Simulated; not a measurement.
## Ir(100) / 4.5 Å vacuum / Pd(100) under bias

How does Ir(100) / 4.5 Å vacuum / Pd(100) conduct as the bias rises, and where does the voltage fall?

Main program and level: unnamed code; plane-wave DFT, LDA, PAW files; density and current solved under bias between two reservoirs (Landauer), atoms on ideal sites; PAW set soft_1, in the first sound run; inputs show where later runs differ.

### Step 1. Set-up

The cell holds 26 atoms: 13 Ir and 13 Pd. Cell: a = 2.715 Å, b = 2.715 Å, c = 65.492 Å, α = 90.0°, β = 90.0°, γ = 90.0°. It derives from Ir and Pd. Regions: left lead, 13 atoms (13 Ir); right lead, 13 atoms (13 Pd). Vacuum lies along c.

### Step 2. Under bias

The density is solved on a 7×7 mesh with one point along the slab's normal, since vacuum closes the cell; the transmission takes a finer 16×16 mesh, because tunnelling weighs small parts of the zone. The current is taken at 300 K, and the energy step of 0.036 eV resolves that Fermi function; the density is filled with the wider smearing of 0.1 eV, which the coarser mesh needs. The outer part of each lead acts as a reservoir. Both signs of the bias are run because the two electrodes differ.

The input, input.yaml:

```yaml
crystal:
  lattice:
    - [2.7148657757, 0.0, 0.0]
    - [0.0, 2.7148657757, 0.0]
    - [0.0, 0.0, 65.4919609702]
  atoms:
    - { symbol: Ir, position: [0.0, 0.0, 0.1068833472] }
    - { symbol: Ir, position: [0.5, 0.5, 0.1361953417] }
    - { symbol: Ir, position: [0.0, 0.0, 0.1655073362] }
    - { symbol: Ir, position: [0.5, 0.5, 0.1948193307] }
    - { symbol: Ir, position: [0.0, 0.0, 0.2241313252] }
    - { symbol: Ir, position: [0.5, 0.5, 0.2534433197] }
    - { symbol: Ir, position: [0.0, 0.0, 0.2827553142] }
    - { symbol: Ir, position: [0.5, 0.5, 0.3120673087] }
    - { symbol: Ir, position: [0.0, 0.0, 0.3413793032] }
    - { symbol: Ir, position: [0.5, 0.5, 0.3706912977] }
    - { symbol: Ir, position: [0.0, 0.0, 0.4000032922] }
    - { symbol: Ir, position: [0.5, 0.5, 0.4293152867] }
    - { symbol: Ir, position: [0.0, 0.0, 0.4586272812] }
    - { symbol: Pd, position: [0.0, 0.0, 0.5273380044] }
    - { symbol: Pd, position: [0.5, 0.5, 0.5578195584] }
    - { symbol: Pd, position: [0.0, 0.0, 0.5883011124] }
    - { symbol: Pd, position: [0.5, 0.5, 0.6187826665] }
    - { symbol: Pd, position: [0.0, 0.0, 0.6492642205] }
    - { symbol: Pd, position: [0.5, 0.5, 0.6797457746] }
    - { symbol: Pd, position: [0.0, 0.0, 0.7102273286] }
    - { symbol: Pd, position: [0.5, 0.5, 0.7407088826] }
    - { symbol: Pd, position: [0.0, 0.0, 0.7711904367] }
    - { symbol: Pd, position: [0.5, 0.5, 0.8016719907] }
    - { symbol: Pd, position: [0.0, 0.0, 0.8321535448] }
    - { symbol: Pd, position: [0.5, 0.5, 0.8626350988] }
    - { symbol: Pd, position: [0.0, 0.0, 0.8931166528] }
kpoints:
  mp_grid: { grid: [7, 7, 1] }
hamiltonian:
  xc: lda
  pseudopotentials: { kind: paw, paw: { folder: soft_1 }, xc_functional: pbe }
scf:
  occupations: { method: fermi_dirac, width: 0.1 }
  max_iter: 80
output:
  current_voltage:
    leads: [[5, 7], [18, 20]]
    bias: [0.5, -0.5, 1.0, -1.0]
    kmesh: [16, 16]
    de: 0.036
    electrode_ends: [12, 13]
  write_potential: true
  write_density: true
  volumetric_format: npy
  elf: true
```

The run is started by

```console
> dft run input.yaml --threads 4 --pin off --max-ram 15360MiB --backend cpu --events-out ev --progress --plain --runs-dir out
```

Numbers of over 12 decimals in the logs are rounded to 6 here.

What it wrote:

```text
Engine: dft, aarch64-unknown-linux-gnu
Pseudopotentials: kind: paw
Pseudopotential: Ir, paw, valence charge 17, recommended cutoff 420 eV (normal), soft_1/Ir.paw
Pseudopotential: Pd, paw, valence charge 18, recommended cutoff 420 eV (normal), soft_1/Pd.paw
Functional definition: SPW92
  exchange = slater_x
  correlation = pw_c
Crystal: 26 atoms, lattice volume = 482.708 Å³
Basis set: ecut = 420 eV, 9623 PW (Γ)
Bands: 273, of which v1, the nominal top of the filled ones, is band 228 counted from 1 (227 counted from 0)
Symmetry: 8 space group operations
Space group: P4mm (ITA 99), of the structure as read, at distance tolerance 7.8e-5 Å
k-points: 10 of 49
Non-local potential: Ir, projectors of the file, l = 0: 3, l = 1: 2, l = 2: 2, l = 3: 1
Non-local potential: Pd, projectors of the file, l = 0: 2, l = 1: 2, l = 2: 2, l = 3: 1
PAW form: soft (Blöchl's): semilocal exchange-correlation on the pseudo side does not see the compensation charge
PAW frozen core: Ir, regenerated for the run's functional, and the local potential with it (the file was generated under x = pbe(κ = 0.804, μ = 0.219515), c = pbe(β = 0.066725))
PAW frozen core: Pd, regenerated for the run's functional, and the local potential with it (the file was generated under x = pbe(κ = 0.804, μ = 0.219515), c = pbe(β = 0.066725))
PAW one-centre angular grid: Ir, 590 points (default); XC on 64 Gauss nodes
PAW one-centre angular grid: Pd, 590 points (default); XC on 64 Gauss nodes
Initial wavefunctions: pseudopotential atomic-orbital guess
Functional: x = slater, c = lda
SCF iter   1: F=—  HF=-240703.609678 eV  |F-HF|=—  |Δ(HF+E_count)|=         —  Δρ=2.98e-1  dr2=6.91e4  ethr=3.10e-3  ⟨swp⟩=6.8  Hψ=10757  notcnv=0  defer=54
preconditioner: auto → LDOS  [metal: Δε(μ)=0.007 eV  Ē_g=7.592 eV  σ=0.100 eV  W_gap=0.02  n_scr=172 (ndim 8)  ℏωp=26.6 eV  f_vac=0.198  D(μ)=24.81/eV (n_scr^D=226)  β→1.0]
SCF iter   2: F=—  HF=-240836.565900 eV  |F-HF|=—  |Δ(HF+E_count)|=    1.33e2  Δρ=3.08e-1  dr2=8.11e4  ethr=3.10e-3  ⟨swp⟩=4.7  Hψ=7543  notcnv=0  defer=119
SCF iter   3: F=—  HF=-240663.159386 eV  |F-HF|=—  |Δ(HF+E_count)|=    1.73e2  Δρ=1.61e-1  dr2=1.90e4  ethr=3.10e-3  ⟨swp⟩=4.3  Hψ=6715  notcnv=0  defer=133
SCF iter   4: F=—  HF=-240621.658507 eV  |F-HF|=—  |Δ(HF+E_count)|=    4.15e1  Δρ=6.85e-2  dr2=4.83e3  ethr=3.10e-3  ⟨swp⟩=2.9  Hψ=5569  notcnv=0  defer=138
SCF iter   5: F=—  HF=-240615.238722 eV  |F-HF|=—  |Δ(HF+E_count)|=    6.42e0  Δρ=1.73e-2  dr2=8.82e1  ethr=3.10e-3  ⟨swp⟩=1.6  Hψ=3150  notcnv=0  defer=149
SCF iter   6: F=—  HF=-240614.948451 eV  |F-HF|=—  |Δ(HF+E_count)|=   2.90e-1  Δρ=7.14e-3  dr2=4.14e0  ethr=3.10e-3  ⟨swp⟩=1.1  Hψ=3142  notcnv=0  defer=156
SCF iter   7: F=—  HF=-240614.899650 eV  |F-HF|=—  |Δ(HF+E_count)|=   4.88e-2  Δρ=3.14e-3  dr2=1.98e0  ethr=9.09e-4  ⟨swp⟩=2.2  Hψ=3132  notcnv=0  defer=166
SCF iter   8: F=—  HF=-240614.889292 eV  |F-HF|=—  |Δ(HF+E_count)|=   1.04e-2  Δρ=3.18e-3  dr2=8.54e0  ethr=4.34e-4  ⟨swp⟩=2.0  Hψ=3128  notcnv=0  defer=166  recentre
SCF iter   9: F=—  HF=-240614.887364 eV  |F-HF|=—  |Δ(HF+E_count)|=   1.93e-3  Δρ=2.38e-3  dr2=5.36e0  ethr=4.34e-4  ⟨swp⟩=1.6  Hψ=2594  notcnv=0  defer=166
SCF iter  10: F=—  HF=-240614.883039 eV  |F-HF|=—  |Δ(HF+E_count)|=   4.32e-3  Δρ=7.05e-4  dr2=3.62e-1  ethr=4.34e-4  ⟨swp⟩=1.9  Hψ=3145  notcnv=0  defer=169
SCF iter  11: F=—  HF=-240614.880171 eV  |F-HF|=—  |Δ(HF+E_count)|=   2.87e-3  Δρ=1.66e-4  dr2=1.38e-3  ethr=7.96e-5  ⟨swp⟩=1.9  Hψ=3313  notcnv=0  defer=169
SCF iter  12: F=—  HF=-240614.879962 eV  |F-HF|=—  |Δ(HF+E_count)|=   2.09e-4  Δρ=9.02e-5  dr2=7.18e-4  ethr=3.04e-7  ⟨swp⟩=2.0  Hψ=3398  notcnv=0  defer=169
SCF iter  13: F=—  HF=-240614.879961 eV  |F-HF|=—  |Δ(HF+E_count)|=   4.33e-7  Δρ=4.88e-5  dr2=1.12e-4  ethr=1.58e-7  ⟨swp⟩=1.3  Hψ=2582  notcnv=0  defer=169
SCF iter  14: F=—  HF=-240614.879949 eV  |F-HF|=—  |Δ(HF+E_count)|=   1.27e-5  Δρ=1.67e-5  dr2=4.35e-6  ethr=2.46e-8  ⟨swp⟩=1.5  Hψ=2774  notcnv=0  defer=169
SCF iter  15: F=—  HF=-240614.880334 eV  |F-HF|=—  |Δ(HF+E_count)|=   3.85e-4  Δρ=3.38e-6  dr2=2.14e-7  ethr=9.56e-10  ⟨swp⟩=2.1  Hψ=3874  notcnv=0  defer=171
SCF iter  16: F=-240614.880334 eV  HF=-240614.880334 eV  |F-HF|=5.69e-8  |Δ(HF+E_count)|=   3.26e-9  Δρ=1.64e-6  dr2=5.97e-8  ethr=2.20e-11  ⟨swp⟩=12.8  Hψ=9757  notcnv=0
SCF 1 converged in 16 iterations: F = -240614.880334 eV  dr2 = 5.97e-8
  greatest PAW one-centre occupation: 1.000 electrons in one spin orbital (limit 2), on the Ir atom at site 11 (counted from 0), in its partial waves of l = 0
bias +0 V, iteration  1: dr2 5.62e-1 eV, mean Fermi level 16.0767 eV
bias +0 V, iteration  2: dr2 1.38e-2 eV, mean Fermi level 16.0764 eV
bias +0 V, iteration  3: dr2 4.79e-3 eV, mean Fermi level 16.0789 eV
bias +0 V, iteration  4: dr2 9.22e-4 eV, mean Fermi level 16.0772 eV
bias +0 V, iteration  5: dr2 2.00e-4 eV, mean Fermi level 16.0779 eV
bias +0 V, iteration  6: dr2 4.00e-5 eV, mean Fermi level 16.0780 eV
bias +0 V, iteration  7: dr2 7.84e-6 eV, mean Fermi level 16.0780 eV
bias +0 V, iteration  8: dr2 3.14e-6 eV, mean Fermi level 16.0780 eV
bias +0 V, iteration  9: dr2 2.48e-7 eV, mean Fermi level 16.0780 eV
bias +0 V, iteration 10: dr2 6.90e-8 eV, mean Fermi level 16.0780 eV
bias +0.5 V, iteration  1: dr2 1.56e3 eV, mean Fermi level 16.1809 eV
bias +0.5 V, iteration  2: dr2 4.35e1 eV, mean Fermi level 16.1117 eV
bias +0.5 V, iteration  3: dr2 1.97e0 eV, mean Fermi level 16.0913 eV
bias +0.5 V, iteration  4: dr2 6.89e-2 eV, mean Fermi level 16.0888 eV
bias +0.5 V, iteration  5: dr2 2.47e-4 eV, mean Fermi level 16.0875 eV
bias +0.5 V, iteration  6: dr2 3.23e-4 eV, mean Fermi level 16.0874 eV
bias +0.5 V, iteration  7: dr2 3.48e-4 eV, mean Fermi level 16.0886 eV
bias +0.5 V, iteration  8: dr2 1.01e-5 eV, mean Fermi level 16.0877 eV
bias +0.5 V, iteration  9: dr2 5.40e-6 eV, mean Fermi level 16.0878 eV
bias +0.5 V, iteration 10: dr2 2.17e-7 eV, mean Fermi level 16.0877 eV
bias +0.5 V, iteration 11: dr2 1.17e-7 eV, mean Fermi level 16.0877 eV
bias +0.5 V, iteration 12: dr2 1.76e-8 eV, mean Fermi level 16.0877 eV
bias -0.5 V, iteration  1: dr2 6.05e-1 eV, mean Fermi level 16.0719 eV
bias -0.5 V, iteration  2: dr2 1.15e-1 eV, mean Fermi level 16.0736 eV
bias -0.5 V, iteration  3: dr2 1.13e-2 eV, mean Fermi level 16.0726 eV
bias -0.5 V, iteration  4: dr2 6.74e-4 eV, mean Fermi level 16.0732 eV
bias -0.5 V, iteration  5: dr2 1.18e-4 eV, mean Fermi level 16.0732 eV
bias -0.5 V, iteration  6: dr2 6.34e-5 eV, mean Fermi level 16.0731 eV
bias -0.5 V, iteration  7: dr2 2.32e-6 eV, mean Fermi level 16.0731 eV
bias -0.5 V, iteration  8: dr2 5.59e-7 eV, mean Fermi level 16.0732 eV
bias -0.5 V, iteration  9: dr2 1.78e-7 eV, mean Fermi level 16.0732 eV
bias -0.5 V, iteration 10: dr2 3.31e-8 eV, mean Fermi level 16.0732 eV
bias +1 V, iteration  1: dr2 2.84e0 eV, mean Fermi level 16.0991 eV
bias +1 V, iteration  2: dr2 4.60e0 eV, mean Fermi level 16.0971 eV
bias +1 V, iteration  3: dr2 2.69e0 eV, mean Fermi level 16.0990 eV
bias +1 V, iteration  4: dr2 6.38e-1 eV, mean Fermi level 16.1002 eV
bias +1 V, iteration  5: dr2 9.03e-2 eV, mean Fermi level 16.1001 eV
bias +1 V, iteration  6: dr2 1.15e-2 eV, mean Fermi level 16.0993 eV
bias +1 V, iteration  7: dr2 5.46e-3 eV, mean Fermi level 16.0987 eV
bias +1 V, iteration  8: dr2 3.23e-3 eV, mean Fermi level 16.0988 eV
[...]
bias +1 V, iteration 16: dr2 4.11e-8 eV, mean Fermi level 16.0988 eV
bias -1 V, iteration  1: dr2 4.98e0 eV, mean Fermi level 16.0683 eV
bias -1 V, iteration  2: dr2 2.15e0 eV, mean Fermi level 16.0708 eV
bias -1 V, iteration  3: dr2 3.77e-1 eV, mean Fermi level 16.0685 eV
bias -1 V, iteration  4: dr2 3.61e-2 eV, mean Fermi level 16.0699 eV
bias -1 V, iteration  5: dr2 3.23e-3 eV, mean Fermi level 16.0701 eV
bias -1 V, iteration  6: dr2 3.28e-4 eV, mean Fermi level 16.0699 eV
bias -1 V, iteration  7: dr2 8.59e-5 eV, mean Fermi level 16.0700 eV
bias -1 V, iteration  8: dr2 2.47e-5 eV, mean Fermi level 16.0702 eV
bias -1 V, iteration  9: dr2 7.13e-6 eV, mean Fermi level 16.0702 eV
bias -1 V, iteration 10: dr2 2.83e-7 eV, mean Fermi level 16.0701 eV
bias -1 V, iteration 11: dr2 3.10e-8 eV, mean Fermi level 16.0701 eV
transmission: 194 of 1935 steps passed
transmission: 387 of 1935 steps passed
[...]
transmission: 1980 of 1980 steps passed
WARN: The output density's exchange-correlation potential varies sharply where the density is thin. Do not read a vacuum level from v_tot or v_xc, or from such a field of the output density. On a cell that repeats whose density bears no net charge and no dipole along the vacuum's axis use v_es (v_loc + v_h of the components); under efield.dipole_correction with no amplitude use v_es + v_field, which holds any externa [...]
SCF converged after 16 iterations
Free energy (F): -240614.880334 eV
Harris-Foulkes:  -240614.880334 eV  (|F-HF|=5.69e-8)
Internal energy: -240613.678526 eV  (E = F + TS)
E sigma→0 (E₀):  -240614.279430 eV
Entropy (-TS):   -1.201807 eV (-46.223 meV/atom)
Fermi energy:    16.074143 eV
--- Per-component energies (eV) ---
  E_band       = -5825.771950
  E_kinetic    = 12846.552928
  E_local      = -826474.994007  (includes V_loc(G=0)·N_el)
  E_nonlocal   = 7451.743940
  E_hartree    = 407625.510836
  E_xc         = -4764.101958
  E_vxc        = -5603.836783  (∫ρ·V_xc dr)
  E_paw        = -164800.723178  (= ΣΔE_a)
  E_vpaw       = -9296.201027  (= ΣTr[D̂ρ^β])
  E_aug_tail   = 0.006859  (compensation charges beyond the density's cutoff)
  E_ewald      = 327488.124628
  E_core_change = 14.201426  (= ΣΔE_core)
  E_smearing   = -1.201807  (= −TS)
  E_closure    = 0.000000  (closes the sum)
  Σ components = -240614.880334   (vs F -240614.880334, Δ=0.00e0)
--- Band table (eV; the first three rows and the last of 10) ---
  k-point 0: bands = [... 224 lower, 15.7087, 15.7434, 15.7434, 15.7770, 15.8083, 15.9093, 15.9835, 15.9938, ... 41 higher]
  k-point 1: bands = [... 224 lower, 15.3798, 15.4693, 15.5565, 15.5722, 15.6528, 15.6973, 15.7068, 15.7170, ... 41 higher]
  k-point 2: bands = [... 224 lower, 15.5530, 15.6025, 15.6403, 15.6559, 15.6568, 15.6934, 15.8224, 15.8457, ... 41 higher]
  k-point 9: bands = [... 224 lower, 17.0566, 17.0576, 17.0651, 17.0732, 17.0919, 17.1267, 17.2115, 17.3210, ... 41 higher]
--- Current–voltage curve ---
  leads      : [5, 7] from 7.00 to 30.04 and [18, 20] from 34.54 to 58.49 Å, reservoirs outside 21.66 and 43.25
  electrodes : end at 30.04 and 34.54 Å
  density    : 310 bands, filled at a thermal energy of 1.000e-1 eV; current at 300 K
  bias (V)   current (A)   every other point   every other energy   edges, levels   drop (V)   electrons moved   misfit (meV)   iterations
        +0      0.0000e0            0.0000e0             0.0000e0        0.0000e0     +0.000            0.00e0           48.6   10
      +0.5     6.0028e-6           6.0177e-6            5.9903e-6       1.3358e-8     +0.461           7.19e-3           49.4   12
      -0.5    -7.6558e-6          -6.4120e-6           -7.6698e-6       2.0884e-7     -0.464          -8.14e-3           50.9   10
        +1     1.2140e-5           1.2158e-5            1.2128e-5       4.7326e-8     +0.917           1.34e-2           49.0   16
        -1    -1.4462e-5          -1.3285e-5           -1.4465e-5       2.6952e-7     -0.923          -1.60e-2           60.2   11
  At 0 V the conductance is 1.2102e-5 S, 1.6420e14 S/m².
```

The job ended after 29 min (4 threads of Arm Neoverse V1, shared host; peak memory 3.9 GiB).

This step gave:

| Quantity | Value |
| --- | --- |
| free energy | -240614.8803 eV |
| energy at zero smearing | -240614.2794 eV |
| Fermi energy | 16.07 eV |
| conductance at 0 V | 1.64e14 S/m² |
| conductance at 0 V per cell | 0.1562 G₀ |
| current at 0.5 V | 6.00e-6 A |
| voltage drop at 0.5 V | 0.4614 V |
| current at -0.5 V | -7.66e-6 A |
| voltage drop at -0.5 V | -0.4636 V |
| current at 1 V | 1.21e-5 A |
| voltage drop at 1 V | 0.9172 V |
| current at -1 V | -1.45e-5 A |
| voltage drop at -1 V | -0.9233 V |
| cell area | 7.370 Å² |
| I/V at the lowest positive bias, per cell | 0.1549 G₀ |

Cell area 7.370 Å². Table of current through one cell, I by bias:

| bias (V) | current through one cell, I (μA) |
| --- | --- |
| -1.000 | -14.5 |
| -0.500 | -7.66 |
| 0.000 | 0 |
| 0.500 | 6.00 |
| 1.000 | 12.1 |

Curves for up to five of the biases; the window between the two Fermi levels is ±V/2. Table of transmission per spin, zone mean by energy, zero at the mean Fermi level; read off at these points:

| energy (eV) | 0 V | 0.5 V | -0.5 V | 1 V | -1 V |
| --- | --- | --- | --- | --- | --- |
| -0.792 | - | - | - | 0.173 | 0.130 |
| -0.720 | - | - | - | 0.166 | 0.148 |
| -0.648 | - | - | - | 0.174 | 0.161 |
| -0.612 | - | - | - | 0.176 | 0.162 |
| -0.540 | - | 0.221 | 0.245 | 0.226 | 0.193 |
| -0.468 | - | 0.194 | 0.250 | 0.174 | 0.197 |
| -0.396 | - | 0.183 | 0.271 | 0.171 | 0.184 |
| -0.360 | - | 0.173 | 0.251 | 0.182 | 0.190 |
| -0.288 | 0.193 | 0.186 | 0.247 | 0.176 | 0.196 |
| -0.252 | 0.200 | 0.170 | 0.220 | 0.164 | 0.198 |
| -0.216 | 0.191 | 0.159 | 0.212 | 0.152 | 0.204 |
| -0.180 | 0.206 | 0.163 | 0.203 | 0.144 | 0.197 |
| -0.144 | 0.198 | 0.167 | 0.221 | 0.148 | 0.196 |
| -0.108 | 0.183 | 0.163 | 0.241 | 0.148 | 0.211 |
| -0.072 | 0.200 | 0.146 | 0.219 | 0.150 | 0.208 |
| -0.036 | 0.166 | 0.153 | 0.209 | 0.146 | 0.211 |
| 0.000 | 0.152 | 0.158 | 0.200 | 0.150 | 0.177 |
| 0.036 | 0.142 | 0.161 | 0.203 | 0.151 | 0.175 |
| 0.108 | 0.144 | 0.156 | 0.183 | 0.150 | 0.222 |
| 0.144 | 0.148 | 0.150 | 0.178 | 0.146 | 0.211 |
| 0.216 | 0.147 | 0.121 | 0.165 | 0.155 | 0.184 |
| 0.288 | 0.138 | 0.142 | 0.139 | 0.157 | 0.170 |
| 0.360 | - | 0.144 | 0.143 | 0.145 | 0.148 |
| 0.396 | - | 0.143 | 0.138 | 0.137 | 0.149 |
| 0.468 | - | 0.158 | 0.133 | 0.139 | 0.147 |
| 0.540 | - | 0.140 | 0.118 | 0.150 | 0.124 |
| 0.612 | - | - | - | 0.151 | 0.130 |
| 0.648 | - | - | - | 0.161 | 0.128 |
| 0.720 | - | - | - | 0.145 | 0.128 |
| 0.792 | - | - | - | 0.142 | 0.127 |

Table of open channels of the leads at 0 V, zone mean by energy, zero at the Fermi level:

| energy (eV) | channels left | channels right |
| --- | --- | --- |
| -0.288 | 1.77 | 2.27 |
| -0.252 | 1.91 | 2.36 |
| -0.216 | 1.86 | 2.09 |
| -0.180 | 1.98 | 2.19 |
| -0.144 | 2 | 2.15 |
| -0.108 | 2.02 | 1.96 |
| -0.072 | 2.14 | 1.75 |
| -0.036 | 2.09 | 1.69 |
| 0.000 | 2.06 | 1.50 |
| 0.036 | 2.09 | 1.16 |
| 0.072 | 2.12 | 1.00 |
| 0.108 | 2.06 | 0.926 |
| 0.144 | 2.03 | 0.840 |
| 0.180 | 2.02 | 0.777 |
| 0.216 | 2.12 | 0.793 |
| 0.252 | 2.12 | 0.707 |
| 0.288 | 1.98 | 0.660 |

The Hartree potential energy less that at 0 V, planar mean by z:

| z (Å) | 0.5 V (eV) | -0.5 V (eV) | 1 V (eV) | -1 V (eV) |
| --- | --- | --- | --- | --- |
| 5 | 0.235 | -0.232 | 0.475 | -0.461 |
| 10 | 0.259 | -0.253 | 0.520 | -0.505 |
| 15 | 0.254 | -0.246 | 0.509 | -0.490 |
| 20 | 0.239 | -0.234 | 0.476 | -0.465 |
| 25 | 0.217 | -0.227 | 0.433 | -0.454 |
| 30 | 0.204 | -0.222 | 0.409 | -0.460 |
| 35 | -0.225 | 0.223 | -0.457 | 0.440 |
| 40 | -0.231 | 0.232 | -0.462 | 0.462 |
| 45 | -0.232 | 0.232 | -0.463 | 0.463 |
| 50 | -0.234 | 0.239 | -0.468 | 0.480 |
| 55 | -0.240 | 0.244 | -0.478 | 0.491 |
| 60 | -0.229 | 0.233 | -0.455 | 0.470 |
| 65 | -0.0112 | 0.0137 | -0.0159 | 0.0334 |

ELF in the ca plane at fractional y = 0.000, with atoms of Ir and Pd within 0.2 Å of it. It is the smooth field of the valence electrons, not physical close to the nuclei.

Values, 5 rows by 16 columns, each cell a mean:
```
0.22 0.45 0.51 0.25 0.23 0.50 0.51 0.20 0.05 0.29 0.34 0.29 0.16 0.28 0.34 0.28
0.31 0.30 0.33 0.30 0.29 0.32 0.36 0.18 0.04 0.19 0.31 0.21 0.19 0.22 0.31 0.21
0.33 0.30 0.31 0.31 0.31 0.28 0.36 0.19 0.04 0.16 0.22 0.21 0.21 0.21 0.22 0.21
0.28 0.34 0.40 0.28 0.27 0.38 0.40 0.18 0.05 0.22 0.37 0.24 0.18 0.23 0.37 0.23
0.19 0.48 0.52 0.24 0.21 0.51 0.53 0.21 0.05 0.31 0.29 0.31 0.15 0.30 0.30 0.30
```
Columns run along c (16.0 Å, from fractional 0.37 to 0.62 of the cell), rows up along a (2.7 Å). Atoms in or near the plane, at fractional coordinates: Ir at (0.40, 0.00), Ir at (0.46, 0.00), Pd at (0.53, 0.00), Pd at (0.59, 0.00).

Valence density in the ca plane at fractional y = 0.000, with atoms of Ir and Pd within 0.2 Å of it. It is the smooth field of the valence electrons, not physical close to the nuclei.

Ten even steps from '0' (0 e/Å³) to '9' (15 e/Å³), each cell a mean:
```
00003552000000145410000000048720000000487200
00001221000000023200000000013210000000132100
00000000000000000000000000000000000000000000
00000000000000000000000000000000000000000000
00000000000000000000000000000000000000000000
00000110000000011100000000001100000000011000
00002442000000134310000000036520000000365200
00013653000000256510000000159830000001598300
```
Columns run along c (16.0 Å, from fractional 0.37 to 0.62 of the cell), rows up along a (2.7 Å). Atoms in or near the plane, at fractional coordinates: Ir at (0.40, 0.00), Ir at (0.46, 0.00), Pd at (0.53, 0.00), Pd at (0.59, 0.00).

Electrostatic potential energy in the ca plane at fractional y = 0.000, with atoms of Ir and Pd within 0.2 Å of it. With pseudopotentials it is smooth inside the atoms' cores, unlike the true potential.

Ten even steps from '0' (-58 eV) to '9' (22 eV), each cell a mean:
```
99861002799998400148999999730148999997301479
99974225899998632379999999854468999998534689
99988678999999876789999999987789999999877899
89999889999999998999999999999999999999999999
99998888999999988899999999998899999999988999
99986446899999754589999999875579999998755799
99972013799998510158999999742258999997422589
99851002699998300048999999620037999996200379
```
Columns run along c (16.0 Å, from fractional 0.37 to 0.62 of the cell; values clipped at the 3rd and 97th percentile), rows up along a (2.7 Å). Atoms in or near the plane, at fractional coordinates: Ir at (0.40, 0.00), Ir at (0.46, 0.00), Pd at (0.53, 0.00), Pd at (0.59, 0.00).

The biased cycles converged, and the potential of a lead differs from one period to the next by at most 60 meV, more than the few hundredths of an eV wanted.

By hand: at 1 V the transmission averages 0.155 per spin between −V/2 and V/2, so I ≈ G0 T V = 7.748×10⁻⁵ S × 0.155 × 1 V = 1.2e-5 A, against 1.2e-5 A from the program's sum.

### Step 3. Slope of the curve

This step: plane-wave DFT, LDA, PAW files; density and current solved under bias between two reservoirs (Landauer), differences of the sweep; PAW set soft_1.

Table of dI/dV by differences by bias:

| bias (V) | dI/dV by differences (G0 a cell) |
| --- | --- |
| -0.750 | 0.176 |
| -0.250 | 0.198 |
| 0.250 | 0.155 |
| 0.750 | 0.158 |

Rectification, by row:

| \|V\| (V) | I(+V) / \|I(-V)\| |
| --- | --- |
| 0.5 | 0.7841 |
| 1 | 0.8395 |

[end of part 1 of 2]

[Logs are printed without paths, hosts, clocks, repeated set-up lines and the standing remarks that a program may print on its own settings, such as how far it seeks lower states.]

[Hosts, paths, dates, database ids (printed as entryN), source tags and the programs' standing remarks are cut or masked in the printed files.]
